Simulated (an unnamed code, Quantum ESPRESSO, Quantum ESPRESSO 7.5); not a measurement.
## 1T-CdI2, 1 layer: response to a perpendicular field

Aim: how 1T-CdI2, 1 layer screens a field along its normal, and what the field does to its bands.

Calculated with Quantum ESPRESSO 7.5; plane-wave DFT, vdW-DF-cx, GBRV ultrasoft pseudopotentials made under PBE (geometry and cross-check by the unnamed code with PAW datasets; geometry under PBE).

### Step 1. The starting structure

The cell holds 3 atoms: 2 I and 1 Cd. Its edges and angles: a = 4.330 Å, b = 4.330 Å, c = 19.423 Å, α = 90.0°, β = 90.0°, γ = 120.0°. It derives from CdI2. Vacuum lies along c.

### Step 2. Relaxation with the unnamed code

The geometry comes first, from a plane-wave PAW code, so that the later runs on this slab share one structure.

input.yaml reads:

```yaml
crystal:
  lattice:
    - [4.33, 0.0, 0.0]
    - [-2.165, 3.7498899984, 0.0]
    - [0.0, 0.0, 19.4229326583]
  atoms:
    - { symbol: I, position: [0.6666666667, 0.3333333333, 0.4376270128] }
    - { symbol: Cd, position: [0.0, 0.0, 0.5] }
    - { symbol: I, position: [0.3333333333, 0.6666666667, 0.5623729872] }
kpoints:
  mp_grid: { grid: [6, 6, 1] }
hamiltonian:
  xc: pbe
scf:
  occupations: { method: fermi_dirac, width: 0.05 }
  convergence: { dr2_threshold: 1.0e-08 }
efield:
  axis: 3
  dipole_correction: true
  ramp_position: 0.97
  ramp_width: 0.04
relax:
  f_tol: 0.01
  cell: { fix: [c, alpha, beta] }
output:
  write_potential: true
  write_density: true
  volumetric_format: npy
```

Launch:

```
dft run input.yaml --threads 4 --pin off --max-ram 8192MiB --backend cpu --events-out ev --progress --plain --runs-dir out
```

Numbers of over 12 decimals in the logs are rounded to 6 here.

The log of the run:

```text
Warning: relax.cell: scf.convergence.dr2_threshold = 1e-8 eV is looser than the 3e-10 eV advised for a relaxation that steers and ends on the stress (1e-10 eV for each atom of the cell: 3). What an SCF threshold leaves in a stress goes as its square root, and in the free energy as the threshold itself, and one threshold admits the most on a small cell: [figures from the program's tests cut] Set scf.convergence.dr2_threshold to 3e-10 eV or tighter. The threshold is an SCF's pass mark: one that does not reach it within its budget of iterations ends unconverged, or closes short of it on a stop that the run arms, and scf.convergence.dr2_threshold's page says what that costs each kind of run
Engine: dft, aarch64-unknown-linux-gnu
Pseudopotentials: kind: paw
Pseudopotential: I, paw, valence charge 17, recommended cutoff 420 eV (normal), I.paw
Pseudopotential: Cd, paw, valence charge 20, recommended cutoff 420 eV (normal), Cd.paw
Functional definition: PBE
  parameter kappa = 0.804
  parameter beta = 0.066725
  exchange = pbe_x(kappa = kappa, mu = beta*pi^2/3)
  correlation = pbe_c(beta = beta)
Crystal: 3 atoms, lattice volume = 315.371 Å³
Basis set: ecut = 420 eV, 6191 PW (Γ), exchange–correlation on 60×60×270 points (8 copies of the dense FFT grid, shifted against one another)
Bands: 33, of which v1, the nominal top of the filled ones, is band 27 counted from 1 (26 counted from 0)
Symmetry: 6 space group operations
k-points: 7 of 36 (time reversal used)
Non-local potential: I, projectors of the file, l = 0: 2, l = 1: 2, l = 2: 2, l = 3: 2
Non-local potential: Cd, projectors of the file, l = 0: 3, l = 1: 2, l = 2: 2, l = 3: 1
PAW form: soft (Blöchl's): semilocal exchange-correlation on the pseudo side does not see the compensation charge
PAW one-centre angular grid: I, 590 points (default); XC on 64 Gauss nodes
PAW one-centre angular grid: Cd, 590 points (default); XC on 64 Gauss nodes
Initial density: superposition of atomic densities (neutral atoms: chi_scale 0, normalization atom), corrected by the library's trained network
Initial wavefunctions: pseudopotential atomic-orbital guess
Functional: x = pbe(κ = 0.804, μ = 0.219515), c = pbe(β = 0.066725)
SCF iter   1: F=—  HF=-23280.531589 eV  |F-HF|=—  |Δ(HF+E_count)|=         —  Δρ=8.65e-4  dr2=2.17e-3  ethr=1.77e-3  p=0.000 e·Å  D=4.96e-5 V/Å  ΔV_dip=-0.00 eV  dr2_dipole=7.14e-8  V_vac-E_F(+/−)=4.77/4.77 eV  ⟨swp⟩=12.3  Hψ=1354  notcnv=0  defer=4
efield: sawtooth ramp at fractional position 0.9700 (set: `efield.ramp_position`, or a place that a band, a saddle search or an elastic batch's reference lends), width 0.0400; the density the first Hamiltonian is built on has a dipole p = 0.000 e·Å; the dipole correction subtracts the counter field D = 4.96e-5 V/Å, which shifts the + side's vacuum level by -0.00 eV against the − side's; the planar-averaged density in the ramp window peaks in size at 1.2e-5 e/Å³
preconditioner: auto → Resta (q_TF=auto, 2.033 Å⁻¹)  ε∞=1.8  [insulator: Δε(μ)=2.784 eV  Ē_g=11.851 eV  σ=0.050 eV  W_gap=1.00  n_scr=54 (ndim 8)  ℏωp=10.7 eV  f_vac=0.697  D(μ)=0.00/eV (n_scr^D=0)  ε∞_Penn≈1.8  vacuum switching on, ρ_ref=1.0e-2 e/Å³]
SCF iter   2: F=—  HF=-23280.533603 eV  |F-HF|=—  |Δ(HF+E_count)|=   2.01e-3  Δρ=4.25e-4  dr2=4.26e-4  ethr=4.02e-6  p=-0.000 e·Å  D=-4.04e-5 V/Å  ΔV_dip=0.00 eV  dr2_dipole=9.53e-8  V_vac-E_F(+/−)=4.73/4.73 eV  ⟨swp⟩=3.0  Hψ=561  notcnv=0  defer=11
SCF iter   3: F=—  HF=-23280.534252 eV  |F-HF|=—  |Δ(HF+E_count)|=   6.49e-4  Δρ=1.43e-4  dr2=4.67e-5  ethr=7.89e-7  p=0.000 e·Å  D=9.75e-5 V/Å  ΔV_dip=-0.00 eV  dr2_dipole=1.93e-7  V_vac-E_F(+/−)=4.72/4.72 eV  ⟨swp⟩=2.9  Hψ=342  notcnv=0  defer=11
SCF iter   4: F=—  HF=-23280.534372 eV  |F-HF|=—  |Δ(HF+E_count)|=   1.20e-4  Δρ=3.48e-5  dr2=4.98e-6  ethr=8.64e-8  p=-0.000 e·Å  D=-1.23e-4 V/Å  ΔV_dip=0.00 eV  dr2_dipole=5.19e-7  V_vac-E_F(+/−)=4.71/4.71 eV  ⟨swp⟩=2.3  Hψ=343  notcnv=0  defer=11
SCF iter   5: F=—  HF=-23280.534453 eV  |F-HF|=—  |Δ(HF+E_count)|=   8.03e-5  Δρ=1.56e-5  dr2=1.63e-6  ethr=9.21e-9  p=0.000 e·Å  D=1.23e-4 V/Å  ΔV_dip=-0.00 eV  dr2_dipole=3.45e-7  V_vac-E_F(+/−)=4.71/4.71 eV  ⟨swp⟩=2.7  Hψ=482  notcnv=0  defer=12
SCF iter   6: F=—  HF=-23280.534453 eV  |F-HF|=—  |Δ(HF+E_count)|=   2.03e-7  Δρ=8.63e-6  dr2=1.75e-7  ethr=3.02e-9  p=-0.000 e·Å  D=-2.40e-6 V/Å  ΔV_dip=0.00 eV  dr2_dipole=5.43e-9  V_vac-E_F(+/−)=4.71/4.71 eV  ⟨swp⟩=2.1  Hψ=265  notcnv=0  defer=12
SCF iter   7: F=—  HF=-23280.534453 eV  |F-HF|=—  |Δ(HF+E_count)|=   8.04e-8  Δρ=2.15e-6  dr2=1.06e-8  ethr=3.24e-10  p=0.000 e·Å  D=1.37e-5 V/Å  ΔV_dip=-0.00 eV  dr2_dipole=4.50e-11  V_vac-E_F(+/−)=4.71/4.71 eV  ⟨swp⟩=2.0  Hψ=401  notcnv=0  defer=12
SCF iter   8: F=-23280.534453 eV  HF=-23280.534453 eV  |F-HF|=5.76e-9  |Δ(HF+E_count)|=   5.07e-8  Δρ=4.56e-7  dr2=5.42e-10  ethr=1.85e-11  p=0.000 e·Å  D=1.22e-5 V/Å  ΔV_dip=-0.00 eV  dr2_dipole=2.56e-13  V_vac-E_F(+/−)=4.71/4.71 eV  ⟨swp⟩=9.1  Hψ=1317  notcnv=0
SCF 1 converged in 8 iterations: F = -23280.534453 eV  dr2 = 5.42e-10
  greatest PAW one-centre occupation: 1.000 electrons in one spin orbital (limit 2), on the Cd atom at site 1 (counted from 0), in its partial waves of l = 0
relax step   1: F+E_penalty+E_count = -23280.53445287 eV  Δ(F+E_penalty+E_count) = +0.000e0 eV  max|allowed force component| = 3.273e0 eV/Å  Δτ_max = 0.0000 Å  P = +4.333 GPa  Ω = 315.371 Å³  fix = [c, alpha, beta]  reactions: c +4.030 GPa  (8 SCF iters, accepted)
Crystal: 3 atoms, lattice volume = 321.901 Å³
Basis set: ecut = 420 eV, 6335 PW (Γ), exchange–correlation on 60×60×270 points (8 copies of the dense FFT grid, shifted against one another)
Initial density: handed on by an earlier stage of this run
Initial wavefunctions: those handed on with the density
iter 1 solved again at ethr=2.67e-5 eV; its pass at ethr=3.10e-3 eV (dr2=1.44e-2 eV) is discarded
SCF iter   1: F=—  HF=-23281.594969 eV  |F-HF|=—  |Δ(HF+E_count)|=         —  Δρ=2.66e-3  dr2=1.33e-2  ethr=2.67e-5  p=-0.000 e·Å  D=-1.06e-5 V/Å  ΔV_dip=0.00 eV  dr2_dipole=6.30e-10  V_vac-E_F(+/−)=4.95/4.95 eV  ⟨swp⟩=2.4  Hψ=1469  notcnv=0
[...]
relax step   5: F+E_penalty+E_count = -23282.03841236 eV  Δ(F+E_penalty+E_count) = -1.390e-2 eV  max|allowed force component| = 1.958e-2 eV/Å  Δτ_max = 0.0565 Å  P = -0.039 GPa  Ω = 316.188 Å³  energy of the carried Pulay correction = -5.280e-5 eV  fix = [c, alpha, beta]  reactions: c -0.033 GPa  (7 SCF iters, accepted)
[...]
relax step   6: F+E_penalty+E_count = -23282.03856436 eV  Δ(F+E_penalty+E_count) = -1.520e-4 eV  max|allowed force component| = 1.788e-4 eV/Å  Δτ_max = 0.0033 Å  P = -0.010 GPa  Ω = 315.835 Å³  energy of the carried Pulay correction = -3.001e-5 eV  fix = [c, alpha, beta]  reactions: c +0.001 GPa  (5 SCF iters, accepted)
Initial wavefunctions: pseudopotential atomic-orbital guess (no wavefunctions were taken with the density)
iter 1 solved again at ethr=7.82e-6 eV; its pass at ethr=3.10e-3 eV (dr2=4.22e-3 eV) is discarded
SCF iter   1: F=—  HF=-23282.037182 eV  |F-HF|=—  |Δ(HF+E_count)|=         —  Δρ=5.61e-5  dr2=4.75e-7  ethr=7.82e-6  p=-0.000 e·Å  D=-9.42e-6 V/Å  ΔV_dip=0.00 eV  dr2_dipole=2.03e-9  V_vac-E_F(+/−)=5.15/5.15 eV  ⟨swp⟩=4.1  Hψ=1729  notcnv=0
efield: sawtooth ramp at fractional position 0.9700 (set: `efield.ramp_position`, or a place that a band, a saddle search or an elastic batch's reference lends), width 0.0400; the density the first Hamiltonian is built on has a dipole p = -0.000 e·Å; the dipole correction subtracts the counter field D = -9.42e-6 V/Å, which shifts the + side's vacuum level by +0.00 eV against the − side's; the planar-averaged density in the ramp window peaks in size at 3.2e-6 e/Å³
eigensolver tolerance schedule: the retry pair's looser diagonalisation over-reported the residual by 8890.05 of it (diagonalisation noise at an unbounded share of the residual, at the tolerance the schedule requests for it); recorded, not acted on — ethr = c·dr2/N_el stays at c = 1.0e-1
preconditioner: auto → Resta (q_TF=auto, 2.033 Å⁻¹)  ε∞=1.9  [insulator: Δε(μ)=2.503 eV  Ē_g=11.131 eV  σ=0.050 eV  W_gap=1.00  n_scr=54 (ndim 8)  ℏωp=10.7 eV  f_vac=0.650  D(μ)=0.00/eV (n_scr^D=0)  ε∞_Penn≈1.9  vacuum switching on, ρ_ref=9.0e-3 e/Å³]
SCF iter   2: F=—  HF=-23282.038154 eV  |F-HF|=—  |Δ(HF+E_count)|=   9.71e-4  Δρ=2.85e-5  dr2=2.18e-7  ethr=8.80e-10  p=0.000 e·Å  D=3.67e-6 V/Å  ΔV_dip=-0.00 eV  dr2_dipole=1.01e-9  V_vac-E_F(+/−)=5.15/5.15 eV  ⟨swp⟩=3.9  Hψ=622  notcnv=0  defer=1
SCF iter   3: F=—  HF=-23282.038355 eV  |F-HF|=—  |Δ(HF+E_count)|=   2.01e-4  Δρ=1.87e-5  dr2=4.75e-8  ethr=4.04e-10  p=-0.000 e·Å  D=-3.03e-6 V/Å  ΔV_dip=0.00 eV  dr2_dipole=6.23e-11  V_vac-E_F(+/−)=5.15/5.15 eV  ⟨swp⟩=2.6  Hψ=311  notcnv=0  defer=1
SCF iter   4: F=—  HF=-23282.038583 eV  |F-HF|=—  |Δ(HF+E_count)|=   2.28e-4  Δρ=1.95e-6  dr2=1.05e-8  ethr=8.79e-11  p=0.000 e·Å  D=7.94e-6 V/Å  ΔV_dip=-0.00 eV  dr2_dipole=3.03e-9  V_vac-E_F(+/−)=5.15/5.15 eV  ⟨swp⟩=3.1  Hψ=373  notcnv=0  defer=1
iter 5 met the thresholds in force, and the SCF goes on: an eigenvalue changes by 7.32 meV, over its tolerance of 3.16 meV (output.eigenvalues, Limitations)
SCF iter   5: F=-23282.038591 eV  HF=-23282.038589 eV  |F-HF|=2.13e-6  |Δ(HF+E_count)|=   6.19e-6  Δρ=8.00e-7  dr2=4.92e-9  ethr=1.85e-11  p=-0.000 e·Å  D=-8.06e-6 V/Å  ΔV_dip=0.00 eV  dr2_dipole=1.52e-9  V_vac-E_F(+/−)=5.15/5.15 eV  ⟨swp⟩=14.7  Hψ=1549  notcnv=0
SCF iter   6: F=-23282.038591 eV  HF=-23282.038591 eV  |F-HF|=5.83e-7  |Δ(HF+E_count)|=   1.55e-6  Δρ=3.58e-7  dr2=6.27e-10  ethr=9.12e-12  p=-0.000 e·Å  D=-3.31e-6 V/Å  ΔV_dip=0.00 eV  dr2_dipole=1.19e-10  V_vac-E_F(+/−)=5.15/5.15 eV  ⟨swp⟩=9.3  Hψ=1295  notcnv=0
SCF 7 converged in 6 iterations: F = -23282.038591 eV  dr2 = 6.27e-10
relax step   7: F+E_penalty+E_count = -23282.03859133 eV  Δ(F+E_penalty+E_count) = -2.697e-5 eV  max|allowed force component| = 1.804e-4 eV/Å  Δτ_max = 0.0000 Å  P = -0.011 GPa  Ω = 315.835 Å³  fix = [c, alpha, beta]  reactions: c -0.000 GPa  stress off target by 1.66e-2 GPa on what of the cell is left free  SCF on the basis re-selected at this cell (its energy is not comparable with the rows above)  (6 SCF iters)
basis re-selected at this cell: Δ(F+E_penalty+E_count) = -2.697e-5 eV, ΔP = -0.001 GPa vs the last step (what re-selecting the basis moved, of the pressure what is left beyond the Pulay correction that the steps carried, after the strain that the cell walked since its last selection, with what the two solves' SCF thresholds leave and, on support functions, any second-order correction that the steps lacked; it is no m [...]
WARN: The input density's exchange-correlation potential varies sharply where the density is thin. Do not read a vacuum level from v_tot or v_xc, or from such a field of the output density. On a cell that repeats whose density bears no net charge and no dipole along the vacuum's axis use v_es (v_loc + v_h of the components); under efield.dipole_correction with no amplitude use v_es + v_field, which holds any external [...]
SCF converged after 6 iterations
an eigenvalue changed by more than its tolerance at an iteration that met the thresholds in force, so the SCF went on 1 time: the last check found none over its tolerance
Free energy (F): -23282.038591 eV
Harris-Foulkes:  -23282.038591 eV  (|F-HF|=5.83e-7)
Internal energy: -23282.038591 eV  (E = F + TS)
E sigma→0 (E₀):  -23282.038591 eV
Fermi energy:    -0.913090 eV
Dipole field:    D = 0.000008 V/Å  (p = 0.000015 e·Å, saw-weighted, corrected)
Work function:   Φ+ = 5.1506 eV   Φ− = 5.1508 eV
Levels:          The Fermi level and band energies are counted from a zero that moves with the ramp; work functions are not
--- Per-component energies (eV) ---
  E_band       = -1701.769788
  E_kinetic    = 880.781523
  E_local      = -36342.857902  (includes V_loc(G=0)·N_el)
  E_nonlocal   = -147.284114
  E_hartree    = 17879.489201
  E_xc         = -431.337590
  E_vxc        = -476.706695  (∫ρ·V_xc dr)
  E_paw        = -13716.661117  (= ΣΔE_a)
  E_vpaw       = -1374.683195  (= ΣTr[D̂ρ^β])
  E_aug_tail   = 0.000021  (compensation charges beyond the density's cutoff)
  E_efield     = 0.000000  (sawtooth field / dipole correction)
  E_vefield    = -0.000088  (∫n·V_field dr)
  E_ewald      = 8595.831389
  E_smearing   = -0.000000  (= −TS)
  E_closure    = 0.000000  (closes the sum)
  Σ components = -23282.038591   (vs F -23282.038591, Δ=0.00e0)
--- Forces (eV/Å), atoms counted from 1 ---
  atom   1  I      0.00000000    -0.00000000     0.00018044
  atom   2  Cd    -0.00000000     0.00000000    -0.00002049
  atom   3  I      0.00000000     0.00000000    -0.00015997
  max |Σ_I F_I| component: 1.50e-8 eV/Å
--- Stress (GPa, compression-positive) ---
       -0.016553      -0.000000       0.000000
        0.000000      -0.016553      -0.000000
        0.000000      -0.000000      -0.000395
  P = ⅓ Tr σ = -0.0112 GPa (-0.112 kbar)
--- Band table (eV; the first three rows and the last of 7) ---
  k-point 0: bands = [... 23 lower, -2.4442, -2.4442, -2.1955, -2.1955, 0.6010, 2.3460, 3.8438, 3.8792, ... 2 higher]
  k-point 1: bands = [... 23 lower, -2.8060, -2.7600, -2.7482, -2.1916, 1.0620, 2.9629, 3.6269, 4.0411, ... 2 higher]
  k-point 2: bands = [... 23 lower, -3.4666, -3.2194, -2.5907, -2.2908, 0.6830, 3.0540, 4.1319, 4.7633, ... 2 higher]
  k-point 6: bands = [... 23 lower, -4.3029, -3.9855, -2.6664, -2.6664, 0.9283, 4.0555, 4.0555, 5.3994, ... 2 higher]
--- Relaxed structure (6 steps of the walk, 6 accepted, 1 SCFs on fresh bases) ---
  F+E_penalty+E_count = -23282.03859133 eV   max|allowed force component| = 1.804e-4 eV/Å   (the final SCF, on the basis selected at the relaxed cell)
  cell:  # Å, volume = 315.8348 Å³
    - [4.333185, 1.1788709242397974e-19, 0]
    - [-2.166593, 3.752649, 0]
    - [0, 0, 19.4229326583]
  atoms:
    - { symbol: I, position: [0.666667, 0.333333, 0.411595] }
    - { symbol: Cd, position: [0, 0, 0.500000] }
    - { symbol: I, position: [0.333333, 0.666667, 0.588404] }
```

Wall time 11 s (4 threads of Arm Neoverse V2, shared host); peak memory 0.6 GiB; 42 s of CPU time.

The steps of the relaxation:

```tsv
step	energy less that of the first step (eV)	largest force component (eV/Å)	pressure (GPa)	volume (Å³)
1	0.0000	3.2733	4.33	315.37
2	-1.0601	1.6102	1.87	321.90
3	-1.4541	0.4893	0.52	319.57
4	-1.4901	0.2441	-0.29	314.85
5	-1.5040	0.0196	-0.04	316.19
6	-1.5041	0.0002	-0.01	315.83
7*	-1.5041	0.0002	-0.01	315.83
```

Relaxation steps marked * repeat the geometry before them on a plane-wave basis chosen anew for their cell, so energy and pressure can jump there.

Forces are held to the 6 operations that the run works with; a distortion that breaks them can't arise in this run.

```tsv
cell as run	before	after	change
a (Å)	4.330	4.333	+0.1 %
b (Å)	4.330	4.333	+0.1 %
```

The atoms that moved most (Å, along periodic axes as changes of fractional coordinates times the final cell, across vacuum about the mean position):

```tsv
atom	dx	dy	dz	length
I1	0.000	0.000	-0.506	0.506
I3	0.000	0.000	0.506	0.506
```

Final coordinates:

```xyz
3
Lattice="4.3332 0.0000 0.0000 -2.1666 3.7526 0.0000 0.0000 0.0000 19.4229" Properties=species:S:1:pos:R:3
I     2.1666    1.2509    7.9944
Cd    0.0000    0.0000    9.7115
I     0.0000    2.5018   11.4285
```

Read from the output:

| Item | Value |
| --- | --- |
| free energy | -23282.0386 eV |
| Fermi energy | -0.9131 eV |
| gap by band count | 2.503 eV |
| symmetry operations | 6 |
| dipole along the normal | 1.46e-5 e·Å |
| vacuum level at the upper face over a Fermi level inside the gap | 5.151 eV |
| vacuum level at the lower face over a Fermi level inside the gap | 5.151 eV |

(Part 1 of 6 ends here.)

[Logs are printed without paths, hosts, clocks, repeated set-up lines and the standing remarks that a program may print on its own settings, such as how far it seeks lower states.]

[Hosts, paths, dates, database ids (printed as entryN), source tags and the programs' standing remarks are cut or masked in the printed files.]

[Maps of the electrostatic potential energy from the unnamed code leave out the sawtooth potential of an applied field or a dipole correction, so their vacuum need not be flat; planar profiles and work functions include it.]
